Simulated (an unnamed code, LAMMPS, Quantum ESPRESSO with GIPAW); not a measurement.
# From local structure to NMR parameters in Ge7K2O15

The model is a germanate glass of 24 atoms, Ge7K2O15, relaxed by DFT.

| atom | surroundings | further | mean bond (Å) | bridge angle (°) |
| --- | --- | --- | --- | --- |
| Ge1 | Ge[5] | next 5 Ge | 1.873 | 129 |
| Ge2 | Ge[4] | next 4 Ge | 1.769 | 129 |
| Ge3 | Ge[5] | next 5 Ge (an anion bridges three) (a shared edge) | 1.854 | 124 |
| Ge4 | Ge[4] | next 5 Ge (an anion bridges three) | 1.762 | 127 |
| Ge5 | Ge[5] | next 5 Ge (an anion bridges three) (a shared edge) | 1.841 | 125 |
| Ge6 | Ge[4] | next 4 Ge | 1.757 | 133 |
| Ge7 | Ge[4] | next 4 Ge | 1.761 | 124 |
| K8 | K[9] | - | 2.910 | - |
| K9 | K[7] | - | 2.905 | - |
| O10 | bridging Ge-O-Ge | near 1 K | 1.770 | 136 |
| O11 | bridging Ge-O-Ge | near 1 K | 1.787 | 131 |
| O12 | bridging Ge-O-Ge | near 1 K | 1.827 | 136 |
| O13 | bridging Ge-O-Ge | near 1 K | 1.763 | 128 |
| O14 | bridging Ge-O-Ge | - | 1.761 | 145 |
| O15 | bridging Ge-O-Ge | near 1 K | 1.787 | 128 |
| O16 | bridging Ge-O-Ge | near 1 K | 1.760 | 125 |
| O17 | bridging Ge-O-Ge | - | 1.780 | 137 |
| O18 | bridging Ge-O-Ge | near 1 K | 1.822 | 109 |
| O19 | bridging Ge-O-Ge | near 2 K | 1.852 | 119 |
| O20 | bridging Ge-O-Ge | near 2 K | 1.814 | 122 |
| O21 | bridging Ge-O-Ge | near 1 K | 1.780 | 123 |
| O22 | O on 3 (GeGeGe) | - | 1.910 | - |
| O23 | bridging Ge-O-Ge | near 2 K | 1.816 | 119 |
| O24 | bridging Ge-O-Ge | near 2 K | 1.836 | 124 |

**Question.** What NMR parameters does DFT with PBEsol give for these sites (GIPAW shieldings, PAW field gradients)?

σ_iso holds no macroscopic shape term. C_Q is for 17O, 39K and 73Ge.

```
atom  σ_iso (ppm)  span (ppm)  C_Q (MHz)   η_Q
 Ge1         1446         237     -16.08  0.51
 Ge2         1320         165      -28.7  0.77
 Ge3         1405         427      -37.2  0.83
 Ge4         1327          98       29.5  0.09
 Ge5         1429         378     -13.46  0.67
 Ge6         1329          96      -22.0  0.30
 Ge7         1296         125     -14.40  0.69
  K8       1164.1        37.2       3.61  0.74
  K9       1205.0        41.6       2.08  0.98
 O10        136.8        68.6      -8.40  0.69
 O11        127.8       151.8      -7.77  0.34
 O12         84.2       115.4      -8.18  0.59
 O13        157.2        56.9      -7.56  0.59
 O14        155.7        96.1      -8.48  0.36
 O15        124.6        85.9      -7.83  0.87
 O16        136.3        47.5       7.55  0.97
 O17        116.8       174.0      -8.34  0.55
 O18         55.0       262.0      -6.24  0.73
 O19         95.0       141.6      -8.00  0.71
 O20        121.0        62.2      -6.92  0.62
 O21        160.3        62.3      -7.40  0.75
 O22         36.0       149.3      -5.50  0.89
 O23        129.6        77.2      -6.37  0.65
 O24         71.8       163.1      -7.13  0.70
```

Higher coordination shields Ge: the mean shift (read from the shieldings) drops by 109 ppm for each further neighbour. Over the 14 sites of class bridging Ge-O-Ge, σ_iso falls with the mean bond length, by 8.4 ppm for each 0.01 Å (correlation -0.80). The shares of structural units belong to this one small cell, cooled at 20 K/ps, and are not those of a real glass; strain and the lack of motion tend to raise C_Q of tetrahedral and modifier sites. In tests on four oxide crystals this set-up gave field gradients 4 to 9 % above those of a second PAW code at oxygen, and 6 % below at Al in corundum. The k mesh (2×2×2, shifted) is coarse and was not converged for this cell.

Source: calculation with the unnamed code and Quantum ESPRESSO with GIPAW.

Measured cost of this study's runs, whether or not they are used above (PBEsol, K2Ge7O15, 24 atoms, k-mesh 2×2×2), on shared hosts:

| program | run | cutoff | hardware | wall time |
| --- | --- | --- | --- | --- |
| unnamed code | SCF and fields at the nuclei | 420 eV | 4 threads of Arm Neoverse V1 | 11 s |

Each time is that of one step. Some steps read the files of earlier runs, which need not all be listed here.

[Logs are printed without paths, hosts, clocks, repeated set-up lines and the standing remarks that a program may print on its own settings, such as how far it seeks lower states.]

[Hosts, paths, dates, database ids (printed as entryN), source tags and the programs' standing remarks are cut or masked in the printed files.]

[Where a shifted k mesh is named, it is that of the shielding runs; field gradients and relaxations by the unnamed code can have run on the unshifted mesh.]

[This study's Quantum ESPRESSO runs used a patched development version (8.0dev).]
